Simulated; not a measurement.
**Changed inputs in constrained RPA: NiO2 (1T sheet)**

What does U in NiO2 (1T sheet) depend on besides the window?

Calculated with an electronic-structure code; constrained RPA on PBEsol, plane waves, PAW.

Report form: the programs' logs are mostly left out.

In doubt: RPA on norm-conserving files with a d shell is listed as unsure (step 8), so the values of those runs are not to be relied on.

## (1) The structure

The cell holds 3 atoms: 1 Ni and 2 O. Its edges and angles: a = 2.784 Å, b = 2.784 Å, c = 28.628 Å, α = 90.0°, β = 90.0°, γ = 120.0°. Vacuum lies along c.

As a file:

```cif
data_structure
_symmetry_space_group_name_H-M 'P 1'
_symmetry_Int_Tables_number 1
_cell_length_a 2.7835
_cell_length_b 2.7835
_cell_length_c 28.6280
_cell_angle_alpha 90.000
_cell_angle_beta 90.000
_cell_angle_gamma 120.000
_cell_volume 192.09
loop_
_atom_site_label
_atom_site_type_symbol
_atom_site_fract_x
_atom_site_fract_y
_atom_site_fract_z
_atom_site_occupancy
Ni1 Ni 0.00000 0.00000 0.32161 1
O2 O 0.33333 0.66667 0.35421 1
O3 O 0.66667 0.33333 0.28901 1
```

The structure was relaxed with PBEsol. The structure was generated from a model, not taken from a measurement. The runs that relaxed it are not among those shown. The program's search for lower electronic states was switched off, so nothing shows that the state found is the lowest. The default PAW set here is soft_2. Its files were made with PBE. The Coulomb interaction is cut off across the vacuum.

## (2) Base: Ni eg, bands c1 to c2, 6×6×1 mesh, medium accuracy

Constrained RPA screens the interaction with every transition except those inside the target bands, which a later many-body model would treat itself.

Contents of input.yaml:

```yaml
crystal:
  lattice:
    - [0.0, 1.96825784, 1.96825784]
    - [1.96825784, -1.96825784, 0.0]
    - [16.52840041, 16.52840041, -16.52840041]
  atoms:
    - { symbol: Ni, position: [0.0, 0.0, 0.3216081425] }
    - { symbol: O, position: [0.3333333333, 0.6666666667, 0.3542057626] }
    - { symbol: O, position: [0.6666666667, 0.3333333333, 0.2890105224] }
  periodic: [true, true, false]
kpoints:
  mp_grid: { grid: [12, 12, 1] }
hamiltonian:
  xc: pbesol
scf:
  occupations: { method: gaussian, width: 0.08 }
  n_extra_bands: 19
  max_iter: 150
  lower_state_search: "off"
output:
  crpa:
    kmesh: [6, 6, 1]
    target_bands: [c1, c2]
    projections: [{ species: Ni, l: d, shell: 3, orbitals: [dz2, dx2-y2] }]
  local_orbitals:
    kmesh: [12, 12, 1]
    orbitals: [{ species: Ni, l: d, shell: 3, orbitals: [dz2, dx2-y2] }]
    window: { bands: [c1, c2] }
    seedname: lo
```

On the command line:

```console
$ dft run input.yaml --threads 4 --pin off --max-ram 14745MiB --backend cpu --events-out ev --progress --plain --runs-dir out
```

The job ended after 41 s (4 threads of Arm Neoverse V2, shared host; peak memory 1.3 GiB).

Numbers from this step:

```
U                                                 : 2.544 eV
U prime (inter-orbital)                           : 1.908 eV
J                                                 : 0.3179 eV
bare V                                            : 13.40 eV
bare J                                            : 0.7035 eV
stated bound on U                                 : 0.005121 eV
U over bare V                                     : 0.1898
electrons in the window                           : 0
head of the constrained inverse dielectric matrix : 0.5651
least eigenvalue of the projection's overlap      : 0.3436
target functions                                  : 2
bands in the sums                                 : 34
r.m.s. miss of the model bands                    : 3.30e-4 eV
width of the target bands                         : 1.155 eV
weight of the projected orbitals in the window    : 0.4180
```

On the Ni eg shell, screening brings the on-site interaction from 13.4 eV down to U = 2.54 eV.

## (3) Changed: 9×9×1 mesh

input.yaml, as its differences from that of step 2:

```diff
@@ -21,9 +21,4 @@
   crpa:
-    kmesh: [6, 6, 1]
+    kmesh: [9, 9, 1]
     target_bands: [c1, c2]
     projections: [{ species: Ni, l: d, shell: 3, orbitals: [dz2, dx2-y2] }]
-  local_orbitals:
-    kmesh: [12, 12, 1]
-    orbitals: [{ species: Ni, l: d, shell: 3, orbitals: [dz2, dx2-y2] }]
-    window: { bands: [c1, c2] }
-    seedname: lo
```

It took 1.7 min on 4 threads; peak memory 1.5 GiB; 6.6 min of CPU time.

This step gave:

* U: 2.504 eV
* U prime (inter-orbital): 1.868 eV
* J: 0.3182 eV
* bare V: 13.38 eV
* bare J: 0.7038 eV
* stated bound on U: 0.004703 eV
* U over bare V: 0.1872
* electrons in the window: 0
* head of the constrained inverse dielectric matrix: 0.5593
* least eigenvalue of the projection's overlap: 0.3436
* target functions: 2
* bands in the sums: 34
* width of the target bands: 1.155 eV
* weight of the projected orbitals in the window: 0.4180

On the Ni eg shell, screening brings the on-site interaction from 13.4 eV down to U = 2.50 eV.

## (4) Changed: sums over states

input.yaml, as its differences from that of step 3:

```diff
@@ -21,4 +21,7 @@
   crpa:
-    kmesh: [9, 9, 1]
+    kmesh: [6, 6, 1]
     target_bands: [c1, c2]
     projections: [{ species: Ni, l: d, shell: 3, orbitals: [dz2, dx2-y2] }]
+    accuracy: sum_over_states
+    n_empty_bands: 30
+    ecut_chi: 250
```

Elapsed: 11 s, on 4 threads; peak memory 0.68 GiB; 40 s of CPU time.

This variant gives U = 2.72 eV against 2.54 eV. It is a finite sum over empty states with no bound on its error and stays out of the table below.

## (5) Changed: accuracy low

input.yaml, as its differences from that of step 4:

```diff
@@ -24,4 +24,2 @@
     projections: [{ species: Ni, l: d, shell: 3, orbitals: [dz2, dx2-y2] }]
-    accuracy: sum_over_states
-    n_empty_bands: 30
-    ecut_chi: 250
+    accuracy: low
```

Elapsed: 28 s, on 4 threads; peak memory 1.3 GiB.

This step gave:

```
U                                                 : 2.547 eV
U prime (inter-orbital)                           : 1.913 eV
J                                                 : 0.3169 eV
bare V                                            : 13.40 eV
bare J                                            : 0.7035 eV
stated bound on U                                 : 0.07754 eV
U over bare V                                     : 0.1901
electrons in the window                           : 0
head of the constrained inverse dielectric matrix : 0.5651
least eigenvalue of the projection's overlap      : 0.3436
target functions                                  : 2
bands in the sums                                 : 34
width of the target bands                         : 1.155 eV
weight of the projected orbitals in the window    : 0.4180
```

On the Ni eg shell, screening brings the on-site interaction from 13.4 eV down to U = 2.55 eV.

## (6) Changed: one k-point

input.yaml, as its differences from that of step 5:

```diff
@@ -21,5 +21,4 @@
   crpa:
-    kmesh: [6, 6, 1]
+    kmesh: [1, 1, 1]
     target_bands: [c1, c2]
     projections: [{ species: Ni, l: d, shell: 3, orbitals: [dz2, dx2-y2] }]
-    accuracy: low
```

Elapsed: 6.4 s, on 4 threads; peak memory 0.78 GiB.

The run ended normally, though the input holds a fault or crude settings.

The fault put into this input: one k-point. It printed U = 5.24 eV, which is no property of the model meant.

## (7) Changed: strain +1.5%

The cell differs from the one that the last finished run ended in (a 2.784 → 2.825 Å, b 2.784 → 2.825 Å).

input.yaml, the sections that differ from step 6:

```yaml
crystal:
  lattice:
    - [0.0, 1.9977817076, 1.9977817076]
    - [1.9977817076, -1.9977817076, 0.0]
    - [16.52840041, 16.52840041, -16.52840041]
  atoms:
    - { symbol: Ni, position: [0.0, 0.0, 0.3216081425] }
    - { symbol: O, position: [0.3333333333, 0.6666666667, 0.3542057626] }
    - { symbol: O, position: [0.6666666667, 0.3333333333, 0.2890105224] }
  periodic: [true, true, false]
output:
  crpa:
    kmesh: [6, 6, 1]
    target_bands: [c1, c2]
    projections: [{ species: Ni, l: d, shell: 3, orbitals: [dz2, dx2-y2] }]
  local_orbitals:
    kmesh: [12, 12, 1]
    orbitals: [{ species: Ni, l: d, shell: 3, orbitals: [dz2, dx2-y2] }]
    window: { bands: [c1, c2] }
    seedname: lo
# kpoints, hamiltonian, scf: as in step 6
```

Elapsed: 41 s, on 4 threads; peak memory 1.3 GiB.

Numbers from this step:

* U: 2.451 eV
* U prime (inter-orbital): 1.830 eV
* J: 0.3104 eV
* bare V: 13.24 eV
* bare J: 0.6988 eV
* stated bound on U: 0.005197 eV
* U over bare V: 0.1852
* electrons in the window: 0
* head of the constrained inverse dielectric matrix: 0.5572
* least eigenvalue of the projection's overlap: 0.3474
* target functions: 2
* bands in the sums: 34
* r.m.s. miss of the model bands: 3.02e-4 eV
* width of the target bands: 1.117 eV
* weight of the projected orbitals in the window: 0.4189

On the Ni eg shell, screening brings the on-site interaction from 13.2 eV down to U = 2.45 eV.

## (8) Changed: potentials

This step: constrained RPA on PBEsol, plane waves, norm-conserving pseudopotentials.

input.yaml, the sections that differ from step 7:

```yaml
crystal:
  lattice:
    - [0.0, 1.96825784, 1.96825784]
    - [1.96825784, -1.96825784, 0.0]
    - [16.52840041, 16.52840041, -16.52840041]
  atoms:
    - { symbol: Ni, position: [0.0, 0.0, 0.3216081425] }
    - { symbol: O, position: [0.3333333333, 0.6666666667, 0.3542057626] }
    - { symbol: O, position: [0.6666666667, 0.3333333333, 0.2890105224] }
  periodic: [true, true, false]
hamiltonian:
  xc: pbesol
  pseudopotentials: { kind: nc }
output:
  crpa:
    kmesh: [6, 6, 1]
    target_bands: [c1, c2]
    projections: [{ species: Ni, l: d, shell: 3, orbitals: [dz2, dx2-y2] }]
# kpoints, scf: as in step 7
```

Run time: 3.3 min. Hardware: 4 threads; peak memory 4.6 GiB.

This step gave:

```
U                                                 : 2.481 eV
U prime (inter-orbital)                           : 1.854 eV
J                                                 : 0.3136 eV
bare V                                            : 13.33 eV
bare J                                            : 0.7004 eV
stated bound on U                                 : 0.005093 eV
U over bare V                                     : 0.1862
electrons in the window                           : 0
head of the constrained inverse dielectric matrix : 0.5593
least eigenvalue of the projection's overlap      : 0.3691
target functions                                  : 2
bands in the sums                                 : 34
width of the target bands                         : 1.152 eV
weight of the projected orbitals in the window    : 0.4467
```

On the Ni eg shell, screening brings the on-site interaction from 13.3 eV down to U = 2.48 eV.

## (9) Side by side

Times are wall times on 4 threads of Arm Neoverse V2, shared host, good to a factor of about two.

```csv
run,bare V (eV),U (eV),J (eV),bound on U (eV),width (eV),time
target window,13.40,2.544,0.318,0.0051,1.16,41 s
9×9×1 mesh,13.38,2.504,0.318,0.0047,1.16,1.7 min
accuracy low,13.40,2.547,0.317,0.0775,1.16,28 s
strain +1.5%,13.24,2.451,0.310,0.0052,1.12,41 s
potentials,13.33,2.481,0.314,0.0051,1.15,3.3 min
```

## (10) What came out

| Quantity | Value |
| --- | --- |
| target window | U 2.54 eV, J 0.32 eV |
| 9×9×1 mesh | U 2.50 eV, J 0.32 eV |
| accuracy low | U 2.55 eV, J 0.32 eV |
| strain +1.5% | U 2.45 eV, J 0.31 eV |
| potentials | U 2.48 eV, J 0.31 eV |

9×9×1 mesh moves U by −0.04 eV at 2.6 times the time. Accuracy low moves U by +0.003 eV (within the solver's bounds, for the mean over orbitals). Strain +1.5% moves U by −0.09 eV. Potentials moves U by −0.06 eV at 4.8 times the time. The printed bound covers the solver alone, not the mesh. The parent state is non-magnetic and the interaction static (zero frequency); U depends on the window and the orbitals, so it belongs to this model alone.

[Paths, hosts, dates, memory and timing lines, banners, echoed tables and standing remarks are left out of the program output.]

[Logs are printed without paths, hosts, clocks, repeated set-up lines and the standing remarks that a program may print on its own settings, such as how far it seeks lower states.]

[Runs of the session that timed out or met a known fault of the program may be left out.]

[Hosts, paths, dates, database ids (printed as entryN), source tags and the programs' standing remarks are cut or masked in the printed files.]
